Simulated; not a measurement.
# GaN (honeycomb bilayer): band edges against the vacuum level

Wanted: ionisation potential and electron affinity of GaN (honeycomb bilayer) from density functionals and G0W0.

Calculated with an electronic-structure code; density functionals and G0W0, plane waves, PAW, Coulomb interaction cut off across the vacuum.

## Step 1: The structure

The cell holds 4 atoms: 2 Ga and 2 N. Its edges and angles: a = 3.204 Å, b = 3.204 Å, c = 31.100 Å, α = 90.0°, β = 90.0°, γ = 120.0°. Regions: layer 1 (GaN-hc), 2 atoms (1 Ga and 1 N); layer 2 (GaN-hc), 2 atoms (1 Ga and 1 N). Vacuum lies along c.

The structure was relaxed with PBE-D3(BJ). The runs that relaxed it are not among those shown. The Coulomb interaction is cut off across the vacuum.

## Step 2: PBE, 9×9×1 mesh

Levels along a band path, at the cheap level, show where the edges lie and whether the meshes to come will hold them.

This step: DFT, PBE, plane waves, PAW; PAW set soft_1.

Input file input.yaml:

```yaml
crystal:
  lattice:
    - [3.2040127423, 0.0, 0.0]
    - [-1.6020063712, 2.7747564289, 0.0]
    - [0.0, 0.0, 31.1]
  atoms:
    - { symbol: Ga, position: [0.3333333333, 0.6666666667, 0.4367666773] }
    - { symbol: "N", position: [0.6666666667, 0.3333333333, 0.4364445185] }
    - { symbol: Ga, position: [0.3333333333, 0.6666666667, 0.5632333227] }
    - { symbol: "N", position: [0.6666666667, 0.3333333333, 0.5635554815] }
  periodic: [true, true, false]
kpoints:
  mp_grid: { grid: [9, 9, 1] }
  band_path:
    path:
      - [0, 0, 0]
      - [0.5, 0, 0]
      - [0.3333333333333, 0.3333333333333, 0]
      - [0, 0, 0]
    npoints: 10
hamiltonian:
  xc: pbe
  pseudopotentials: { kind: paw, paw: { folder: soft_1 } }
scf:
  occupations: { method: fermi_dirac, width: 0.02 }
  n_extra_bands: 5
output:
  eigenvalues: true
  write_density: true
  write_potential: true
  elf: true
  volumetric_format: npy
```

Command:

```console
> dft run input.yaml --threads 4 --pin off --max-ram 17510MiB --backend cpu --events-out ev --progress --plain --runs-dir out
```

Numbers of over 12 decimals in the logs are rounded to 6 here.

The program printed:

```text
scf.n_extra_bands = 5 over 18 filled bands (N_el = 36.0): the run solves 23 bands
Engine: dft, aarch64-unknown-linux-gnu
Pseudopotentials: kind: paw
Pseudopotential: Ga, paw, valence charge 13, recommended cutoff 420 eV (normal), soft_1/Ga.paw
Pseudopotential: N, paw, valence charge 5, recommended cutoff 420 eV (normal), soft_1/N.paw
Functional definition: PBE
  parameter kappa = 0.804
  parameter beta = 0.066725
  exchange = pbe_x(kappa = kappa, mu = beta*pi^2/3)
  correlation = pbe_c(beta = beta)
Crystal: 4 atoms, lattice volume = 276.490 Å³
Basis set: ecut = 420 eV, 5455 PW (Γ)
Bands: 23, of which v1, the nominal top of the filled ones, is band 18 counted from 1 (17 counted from 0)
Symmetry: 12 space group operations
Space group: P-6m2 (ITA 187), of the structure as read, at distance tolerance 6.5e-5 Å
k-points: 12 of 81 (time reversal used)
Non-local potential: Ga, projectors of the file, l = 0: 2, l = 1: 2, l = 2: 3, l = 3: 1
Non-local potential: N, projectors of the file, l = 0: 2, l = 1: 2, l = 2: 1
PAW form: soft (Blöchl's): semilocal exchange-correlation on the pseudo side does not see the compensation charge
PAW one-centre angular grid: Ga, 590 points (default); XC on 64 Gauss nodes
PAW one-centre angular grid: N, 110 points (default); XC on 64 Gauss nodes
Initial density: superposition of atomic densities (neutral atoms: chi_scale 0, normalization atom)
Initial wavefunctions: pseudopotential atomic-orbital guess
Functional: x = pbe(κ = 0.804, μ = 0.219515), c = pbe(β = 0.066725)
SCF iter   1: F=—  HF=-8339.878830 eV  |F-HF|=—  |Δ(HF+E_count)|=         —  Δρ=7.50e-2  dr2=1.99e1  ethr=3.10e-3  ⟨swp⟩=10.5  Hψ=1822  notcnv=0
preconditioner: auto → Resta (q_TF=auto, 1.942 Å⁻¹)  ε∞=1.7  [insulator: Δε(μ)=3.837 eV  Ē_g=15.718 eV  σ=0.020 eV  W_gap=1.00  n_scr=18 (ndim 8)  ℏωp=13.4 eV  f_vac=0.725  D(μ)=0.00/eV (n_scr^D=0)  ε∞_Penn≈1.7  vacuum switching on, ρ_ref=1.8e-2 e/Å³]
SCF iter   2: F=—  HF=-8335.142549 eV  |F-HF|=—  |Δ(HF+E_count)|=    4.74e0  Δρ=4.01e-2  dr2=2.95e0  ethr=3.10e-3  ⟨swp⟩=4.4  Hψ=797  notcnv=0  defer=12
SCF iter   3: F=—  HF=-8334.427117 eV  |F-HF|=—  |Δ(HF+E_count)|=   7.15e-1  Δρ=1.16e-2  dr2=2.38e-1  ethr=3.10e-3  ⟨swp⟩=3.3  Hψ=704  notcnv=0  defer=11
SCF iter   4: F=—  HF=-8334.420711 eV  |F-HF|=—  |Δ(HF+E_count)|=   6.41e-3  Δρ=3.96e-3  dr2=2.46e-2  ethr=6.62e-4  ⟨swp⟩=3.3  Hψ=606  notcnv=0  defer=12
SCF iter   5: F=—  HF=-8334.398407 eV  |F-HF|=—  |Δ(HF+E_count)|=   2.23e-2  Δρ=1.00e-3  dr2=2.27e-3  ethr=6.84e-5  ⟨swp⟩=3.1  Hψ=707  notcnv=0  defer=12
SCF iter   6: F=—  HF=-8334.397845 eV  |F-HF|=—  |Δ(HF+E_count)|=   5.62e-4  Δρ=2.00e-4  dr2=1.30e-4  ethr=6.30e-6  ⟨swp⟩=2.7  Hψ=467  notcnv=0  defer=12
SCF iter   7: F=—  HF=-8334.397915 eV  |F-HF|=—  |Δ(HF+E_count)|=   7.03e-5  Δρ=6.82e-5  dr2=2.47e-5  ethr=3.62e-7  ⟨swp⟩=2.4  Hψ=496  notcnv=0  defer=12
SCF iter   8: F=—  HF=-8334.397914 eV  |F-HF|=—  |Δ(HF+E_count)|=   1.20e-6  Δρ=4.30e-5  dr2=7.23e-6  ethr=6.87e-8  ⟨swp⟩=2.8  Hψ=442  notcnv=0  defer=12
SCF iter   9: F=—  HF=-8334.397913 eV  |F-HF|=—  |Δ(HF+E_count)|=   5.28e-7  Δρ=1.45e-5  dr2=4.03e-7  ethr=2.01e-8  ⟨swp⟩=2.9  Hψ=526  notcnv=0  defer=12
SCF iter  10: F=-8334.397913 eV  HF=-8334.397913 eV  |F-HF|=2.50e-8  |Δ(HF+E_count)|=   1.07e-7  Δρ=3.88e-6  dr2=2.94e-8  ethr=2.78e-10  ⟨swp⟩=13.8  Hψ=1483  notcnv=0
SCF 1 converged in 10 iterations: F = -8334.397913 eV  dr2 = 2.94e-8
[...]
NSCF: frozen V_eff on 31 k-points
WARN: The output density's exchange-correlation potential varies sharply where the density is thin. Do not read a vacuum level from v_tot or v_xc, or from such a field of the output density. On a cell that repeats whose density bears no net charge and no dipole along the vacuum's axis use v_es (v_loc + v_h of the components); under efield.dipole_correction with no amplitude use v_es + v_field, which holds any externa [...]
SCF converged after 10 iterations
Free energy (F): -8334.397913 eV
Harris-Foulkes:  -8334.397913 eV  (|F-HF|=2.50e-8)
Internal energy: -8334.397913 eV  (E = F + TS)
E sigma→0 (E₀):  -8334.397913 eV
Fermi energy:    -4.322465 eV
--- Per-component energies (eV) ---
  E_band       = -539.989197
  E_kinetic    = 477.119454
  E_local      = -76065.706297  (includes V_loc(G=0)·N_el)
  E_nonlocal   = -111.916001
  E_hartree    = 38141.727673
  E_xc         = -242.671349
  E_vxc        = -258.810076  (∫ρ·V_xc dr)
  E_paw        = -4244.624367  (= ΣΔE_a)
  E_vpaw       = -864.119732  (= ΣTr[D̂ρ^β])
  E_aug_tail   = 0.001306  (compensation charges beyond the density's cutoff)
  E_ewald      = 33711.671669
  E_smearing   = -0.000000  (= −TS)
  E_closure    = -0.000000  (closes the sum)
  Σ components = -8334.397913   (vs F -8334.397913, Δ=0.00e0)
--- Band table (eV; the first three rows and the last of 12) ---
  k-point 0: bands = [... 14 lower, -5.6220, -5.6220, -5.6045, -5.6045, -3.4807, -2.5374, -0.4076 (-0.4137°), -0.2578, ... 1 higher]
  k-point 1: bands = [... 14 lower, -6.6578, -6.5648, -5.8702, -5.8501, -2.7355, -1.8432, -0.2387 (-0.2425°), 0.0348, ... 1 higher]
  k-point 2: bands = [... 14 lower, -7.5174, -6.8343, -6.4442, -6.4193, -1.7049, -0.8647 (-0.8647°), -0.0368 (-0.0370°), 0.7736, ... 1 higher]
  k-point 11: bands = [... 14 lower, -9.6354, -9.5603, -5.4816, -5.1781, -1.0410, 0.4552, 1.8593, 2.7250, ... 1 higher]
  ° read free of the cell's end (the report's vacuum.weakly_bound_levels)
```

The job ended after 8.3 s (4 threads of Arm Neoverse N1, shared host; peak memory 0.52 GiB).

The column dr2 measures how far the density is from self-consistency, as an energy; F and HF (Harris–Foulkes) agree once it is small.

This step gave:

- filled bands: 18
- gap: 1.697 eV
- valence top at: K
- conduction bottom at: Γ
- least direct gap: 2.124 eV
- cell height: 31.1 Å
- thickness between outer atoms: 3.953 Å
- ionisation potential (top face): 5.178 eV
- electron affinity (top face): 3.481 eV

The gap is indirect, with the least direct gap 0.43 eV higher.

Planar mean of the electrostatic potential energy against height above the sheet's middle:

| height above the sheet's middle (Å) | planar mean of the electrostatic potential energy (eV) |
| --- | --- |
| -6.0 | -5.7e-4 |
| -5.5 | -0.00211 |
| -5.0 | -0.00816 |
| -4.5 | -0.0344 |
| -4.0 | -0.145 |
| -3.5 | -0.605 |
| -3.0 | -2.63 |
| -2.5 | -7.70 |
| -2.0 | -9.19 |
| -1.5 | -7.94 |
| -1.0 | -3.25 |
| -0.5 | -0.813 |
| 0.0 | -0.372 |
| 0.5 | -0.813 |
| 1.0 | -3.25 |
| 1.5 | -7.94 |
| 2.0 | -9.19 |
| 2.5 | -7.70 |
| 3.0 | -2.63 |
| 3.5 | -0.605 |
| 4.0 | -0.145 |
| 4.5 | -0.0344 |
| 5.0 | -0.00816 |
| 5.5 | -0.00211 |
| 6.0 | -5.7e-4 |

## Step 3: HSE06, 6×6×1 mesh

The screened hybrid is the usual rung above semilocal functionals: a quarter of exact exchange, cut off beyond a few ångström.

This step: DFT, HSE06, plane waves, PAW; PAW set soft_1.

Input file input.yaml:

```yaml
crystal:
  lattice:
    - [3.2040127423, 0.0, 0.0]
    - [-1.6020063712, 2.7747564289, 0.0]
    - [0.0, 0.0, 31.1]
  atoms:
    - { symbol: Ga, position: [0.3333333333, 0.6666666667, 0.4367666773] }
    - { symbol: "N", position: [0.6666666667, 0.3333333333, 0.4364445185] }
    - { symbol: Ga, position: [0.3333333333, 0.6666666667, 0.5632333227] }
    - { symbol: "N", position: [0.6666666667, 0.3333333333, 0.5635554815] }
  periodic: [true, true, false]
kpoints:
  mp_grid: { grid: [6, 6, 1] }
  band_path:
    path: [[0.0, 0.0, 0.0], [0.5, 0.0, 0.0], [0.3333333333, 0.3333333333, 0.0]]
    npoints: 1
hamiltonian:
  xc: hse06
  pseudopotentials: { kind: paw, paw: { folder: soft_1 } }
scf:
  occupations: { method: fixed }
  n_extra_bands: 5
output:
  eigenvalues: true
```

The program printed:

```text
[...]
davidson cushion auto → on  (no smearing: the cushion is to keep the highest requested band from converging to the state above it; pin scf.eigensolver.cushion to override)
Crystal: 4 atoms, lattice volume = 276.490 Å³
Basis set: ecut = 420 eV, 5455 PW (Γ)
Bands: 23, of which v1, the nominal top of the filled ones, is band 18 counted from 1 (17 counted from 0)
[... 1 set-up line left out ...]
[...]
k-points: 7 of 36 (time reversal used)
[...]
iter 1 solved again at ethr=5.54e-2 eV; its pass at ethr=1.00e-1 eV (dr2=1.99e1 eV) is discarded
[...]
SCF iter   7: F=-8334.398212 eV  HF=-8334.398270 eV  |F-HF|=5.79e-5  |Δ(HF+E_count)|=   3.26e-4  Δρ=7.35e-5  dr2=6.22e-5  ethr=3.24e-6  ⟨swp⟩=4.0  Hψ=415  notcnv=0
SCF 1 stopped early in 7 iterations: F = -8334.398212 eV  dr2 = 6.22e-5
[...]
NSCF: frozen V_eff on 3 k-points
hybrid SCF converged: 2 outer / 11 inner (+7 warm-up), last move |dexx| = 1.05e-6 eV, tail = 1.14e-7 eV
Stability not checked: this state was not tested for a lower state beside it, because the functional holds exact exchange (a hybrid, or Hartree-Fock), whose exchange loop this test does not read (fock_operator; see scf.lower_state_search)
Free energy (F): -8335.164327 eV
Frozen-core exchange: fock
[...]
Internal energy: -8335.164327 eV  (E = F + TS)
E sigma→0 (E₀):  -8335.164327 eV
Fermi energy:    -5.869402 eV
[...]
--- Band table (eV; the first three rows and the last of 7) ---
  k-point 0: bands = [... 14 lower, -6.2913, -6.2913, -6.2722, -6.2722, -2.9741, -1.9102, -0.2045, -0.0531, ... 1 higher]
  k-point 1: bands = [... 14 lower, -8.2004, -7.9177, -6.8372, -6.8126, -1.7253, -0.7871, 0.2190, 0.6553, ... 1 higher]
  k-point 2: bands = [... 14 lower, -7.7846, -7.7529, -7.4903, -6.8837, -0.4133, 0.2514, 0.3935, 1.7455, ... 1 higher]
  k-point 6: bands = [... 14 lower, -10.5765, -10.4965, -6.2109, -5.8694, -0.4739, 1.1394, 2.7812, 3.1476, ... 1 higher]
  the weakly bound empty levels are not read free of the cell's end (exact_exchange)
```

Wall time 75 s (4 threads); peak memory 3.2 GiB; 4.6 min of CPU time.

This step gave:

```
gap                             : 2.895 eV
valence top at                  : K
conduction bottom at            : Γ
least direct gap                : 3.298 eV
cell height                     : 31.1 Å
thickness between outer atoms   : 3.953 Å
ionisation potential (top face) : 5.869 eV
electron affinity (top face)    : 2.974 eV
exact-exchange fraction         : 0.25
```

The gap stands +1.20 eV against PBE.

## Step 4: G0W0@PBE, 182 bands, 6×6×1 mesh

G0W0 replaces the xc potential by the self-energy, built once from these orbitals. Only a window of levels is corrected, while the sums run over the empty bands that the input names. This step takes PAW set soft_1 files.

This step: G0W0 on PBE, plane waves, PAW; PAW set soft_1.

input.yaml, as its differences from that of step 3:

```diff
@@ -13,7 +13,4 @@
   mp_grid: { grid: [6, 6, 1] }
-  band_path:
-    path: [[0.0, 0.0, 0.0], [0.5, 0.0, 0.0], [0.3333333333, 0.3333333333, 0.0]]
-    npoints: 1
 hamiltonian:
-  xc: hse06
+  xc: pbe
   pseudopotentials: { kind: paw, paw: { folder: soft_1 } }
@@ -21,4 +18,7 @@
   occupations: { method: fixed }
-  n_extra_bands: 5
-output:
-  eigenvalues: true
+gw:
+  n_empty_bands: 164
+  ecut_chi: 41
+  qp_bands: [v2, c2]
+  qp_kpoints: band_edges
+  screening: { model: contour_deformation }
```

The program printed:

```text
[...]
Crystal: 4 atoms, lattice volume = 276.490 Å³
Basis set: ecut = 420 eV, 5455 PW (Γ)
Bands: 22, of which v1, the nominal top of the filled ones, is band 18 counted from 1 (17 counted from 0)
[... 1 set-up line left out ...]
[...]
k-points: 7 of 36 (time reversal used)
[...]
1    20     -1.3244    -8.5773    -2.9252   -12.6084  0.7864    -0.1744    -0.2185  root
[...]
6    17     -5.4767   -20.8844     3.4307   -16.8535  0.7308    -6.0887    -6.0769  root
     6    18     -5.1730   -21.3137     3.4011   -17.4112  0.7332    -5.6820    -5.6745  root
     6    19     -1.0391    -5.3905    -3.4332    -9.6466  0.7854    -0.1950    -0.2162  root
     6    20      0.4572    -5.7576    -3.6792   -10.4578  0.7652     1.5147     1.4782  root
[key lines of the parts left out:]
SCF converged after 10 iterations
Free energy (F): -8334.390245 eV
Fermi energy:    -5.173038 eV
```

Wall time 58 s (4 threads); peak memory 1.4 GiB.

Numbers from this step:

* bands summed: 182
* plane waves in the screening matrix: 171
* G0W0 gap on the mesh: 3.047 eV
* k of the valence top: 0.3333, 0.3333, 0
* k of the conduction bottom: 0, 0, 0
* starting gap on the mesh: 1.696 eV
* least direct G0W0 gap on the computed points: 3.489 eV

The gap on the mesh goes from 1.70 eV to 3.05 eV, a correction of +1.35 eV. Between the two edge states, bare exchange in place of the xc potential would open the gap by 7.65 eV, and correlation takes back 6.30 eV.

## Step 5: G0W0@PBE, 425 bands, 6×6×1 mesh

Another rung: the empty bands reach about as high as the screening cutoff, so the two stay in balance.

input.yaml, as its differences from that of step 4:

```diff
@@ -18,5 +18,6 @@
   occupations: { method: fixed }
+  convergence: { dr2_threshold: 1.0e-10 }
 gw:
-  n_empty_bands: 164
-  ecut_chi: 41
+  n_empty_bands: 407
+  ecut_chi: 75.0
   qp_bands: [v2, c2]
```

The program printed:

```text
[...]
Crystal: 4 atoms, lattice volume = 276.490 Å³
Basis set: ecut = 420 eV, 5455 PW (Γ)
Bands: 22, of which v1, the nominal top of the filled ones, is band 18 counted from 1 (17 counted from 0)
[... 1 set-up line left out ...]
[...]
k-points: 7 of 36 (time reversal used)
[...]
1    20     -1.3243    -8.5771    -3.0480   -12.6081  0.7837    -0.3095    -0.3413  root
[...]
6    17     -5.4766   -20.8843     3.2569   -16.8535  0.7243    -6.2709    -6.2505  root
     6    18     -5.1729   -21.3137     3.2077   -17.4112  0.7263    -5.8827    -5.8677  root
     6    19     -1.0389    -5.3905    -3.6178    -9.6466  0.7852    -0.3890    -0.4007  root
     6    20      0.4573    -5.7576    -3.8802   -10.4577  0.7644     1.2853     1.2773  root
[key lines of the parts left out:]
SCF converged after 12 iterations
Free energy (F): -8334.390245 eV
Fermi energy:    -5.172890 eV
```

Wall time 4.9 min (4 threads); peak memory 3.6 GiB; 19 min of CPU time.

This step gave:

| Quantity | Value |
| --- | --- |
| bands summed | 425 |
| plane waves in the screening matrix | 391 |
| G0W0 gap on the mesh | 3.196 eV |
| k of the valence top | 0.3333, 0.3333, 0 |
| k of the conduction bottom | 0, 0, 0 |
| starting gap on the mesh | 1.696 eV |
| least direct G0W0 gap on the computed points | 3.680 eV |

Against the run with 6×6×1 mesh, 164 empty bands, screening to 41 eV, PAW set soft_1 files, the gap moves by +0.15 eV.

## Step 6: Edges on one scale

Energies in eV below the vacuum level of the top face. Times are wall times on 4 threads of Arm Neoverse N1, shared host, good to a factor of about two.

```
              level   mesh  ionisation potential  electron affinity  difference     time
                PBE  9×9×1                  5.18               3.48        1.70    8.3 s
              HSE06  6×6×1                  5.87               2.97        2.90     75 s
G0W0@PBE, 182 bands  6×6×1                  5.67               2.63        3.05     58 s
G0W0@PBE, 425 bands  6×6×1                  5.87               2.67        3.20  4.9 min
```

## Step 7: Summary of results

```
PBE                                           : IP 5.18 eV, EA 3.48 eV
HSE06                                         : IP 5.87 eV, EA 2.97 eV
G0W0@PBE, 425 bands (short of the band limit) : IP 5.87 eV, EA 2.67 eV
estimated G0W0 limit                          : IP 6.01 eV, EA 2.70 eV
known limits                                  : not at the basis limit; coarse mesh for a sheet; no spin-orbit coupling
```

In words: From 182 to 425 bands the ionisation potential grows by +0.19 eV while the gap changes by +0.15 eV. A line in one over the bands estimates limits of 6.01 eV and 2.70 eV. Against PBE, G0W0 at that limit moves the valence edge by −0.83 eV and the conduction edge by +0.78 eV. Absolute G0W0 levels, the valence edge above all, usually converge more slowly with bands than the gap, and all values hold for this one mesh. The mesh in the plane is coarse for a sheet; gap and any exciton binding can still move on denser ones. The many-body steps are scalar-relativistic: spin-orbit coupling is not in them.

[Paths, hosts, dates, memory and timing lines, banners, echoed tables and standing remarks are left out of the program output.]

[Logs are printed without paths, hosts, clocks, repeated set-up lines and the standing remarks that a program may print on its own settings, such as how far it seeks lower states.]

[Runs of the session that timed out or met a known fault of the program may be left out.]

[Cells called generated may have been cut or substituted from an entry of the Crystallography Open Database or the Materials Project.]

[Hosts, paths, dates, database ids (printed as entryN), source tags and the programs' standing remarks are cut or masked in the printed files.]
